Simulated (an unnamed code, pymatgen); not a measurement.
## Powder indexing, worked

Radiation: neutrons of λ = 2.0775 Å (absorption by B left out). One phase. Its formula is LuBeB.

The pattern is calculated, not measured: kinematic powder neutron diffraction, constant wavelength, bound coherent scattering lengths of natural elements, Lorentz factor 1/(sin² θ cos θ), nuclear scattering alone (pymatgen; isotropic B of 0.26 Å² (Lu), 0.53 Å² (B) and 0.74 Å² (Be)). Listed are lines of intensity 0.1 or more between 5° and 150°.

| 2θ (°) | I |
| --- | --- |
| 33.315 | 5.6 |
| 33.925 | 15.9 |
| 48.284 | 46.5 |
| 48.735 | 100.0 |
| 60.317 | 8.2 |
| 69.962 | 27.7 |
| 71.392 | 53.9 |
| 80.071 | 6.8 |
| 81.098 | 5.7 |
| 81.439 | 6.7 |
| 89.874 | 81.2 |
| 90.887 | 36.9 |
| 109.771 | 71.6 |
| 111.213 | 35.7 |
| 118.623 | 1.2 |
| 120.564 | 9.6 |
| 121.747 | 5.0 |
| 122.145 | 2.4 |
| 130.487 | 17.7 |
| 134.139 | 18.4 |
| 134.611 | 80.4 |
| 145.035 | 6.9 |

Q: What are the crystal system, the lattice parameters and the possible space groups?

A cell with tetragonal axes accounts for every line: 1/d² = (h² + k²)/a² + l²/c². Least squares over the listed lines gives 1/a² = 0.078883 and 1/c² = 0.076153 Å⁻².

| 2θ (°) | 1/d² obs | hkl | 1/d² calc |
| --- | --- | --- | --- |
| 33.315 | 0.07615 | 001 | 0.07615 |
| 33.925 | 0.07888 | 100 | 0.07888 |
| 48.284 | 0.15503 | 101 | 0.15504 |
| 48.735 | 0.15777 | 110 | 0.15777 |
| 60.317 | 0.23392 | 111 | 0.23392 |
| 69.962 | 0.30461 | 002 | 0.30461 |
| 71.392 | 0.31553 | 200 | 0.31553 |
| 80.071 | 0.38349 | 102 | 0.38349 |
| 81.098 | 0.39168 | 201 | 0.39168 |
| 81.439 | 0.39441 | 210 | 0.39441 |
| 89.874 | 0.46237 | 112 | 0.46238 |
| 90.887 | 0.47056 | 211 | 0.47057 |
| 109.771 | 0.62014 | 202 | 0.62014 |
| 111.213 | 0.63106 | 220 | 0.63106 |
| 118.623 | 0.68538 | 003 | 0.68538 |
| 120.564 | 0.69903 | 212 | 0.69902 |
| 121.747 | 0.70721 | 221 | 0.70721 |
| 122.145 | 0.70995 | 300 | 0.70994 |
| 130.487 | 0.76426 | 103 | 0.76426 |
| 134.139 | 0.78610 | 301 | 0.78610 |
| 134.611 | 0.78883 | 310 | 0.78883 |
| 145.035 | 0.84314 | 113 | 0.84314 |

Cell: a = 3.5605 Å, c = 3.6237 Å; volume 45.9 Å³.

In the true structure no condition holds for general hkl: the lattice is primitive. The space group sets no further condition on zones or rows. Absences alone leave P4, P-4, P4/m, P422, P4mm, P-42m, P-4m2 and P4/mmm; intensities must choose among them.

In the model, 1 formula unit of LuBeB fills the cell, 15.3 Å³ a site, density 7.04 g/cm³.

The pattern was computed from this structure, LuBeB, P4/mmm (no. 123):

```
site  atom    x    y    z
  1a    Lu    0    0    0
  1c     B  1/2  1/2    0
  1d    Be  1/2  1/2  1/2
```

The structure is made up (other elements in a known structure type) and was relaxed with DFT (PBE) in that symmetry; it need not be stable.

Run times and hardware (LuBeB), all on 4 threads of Arm Neoverse V1, shared host:

| program | run | level | atoms | k-mesh | cutoff | wall time |
| --- | --- | --- | --- | --- | --- | --- |
| pymatgen | neutron powder pattern | – | – | – | – | 1.2 s |
| unnamed code | cell relaxation | PBE | 3 | 8×8×8 | 420 eV | 9.6 s |

[Logs are printed without paths, hosts, clocks, repeated set-up lines and the standing remarks that a program may print on its own settings, such as how far it seeks lower states.]

[A formula made up here can match a known compound.]
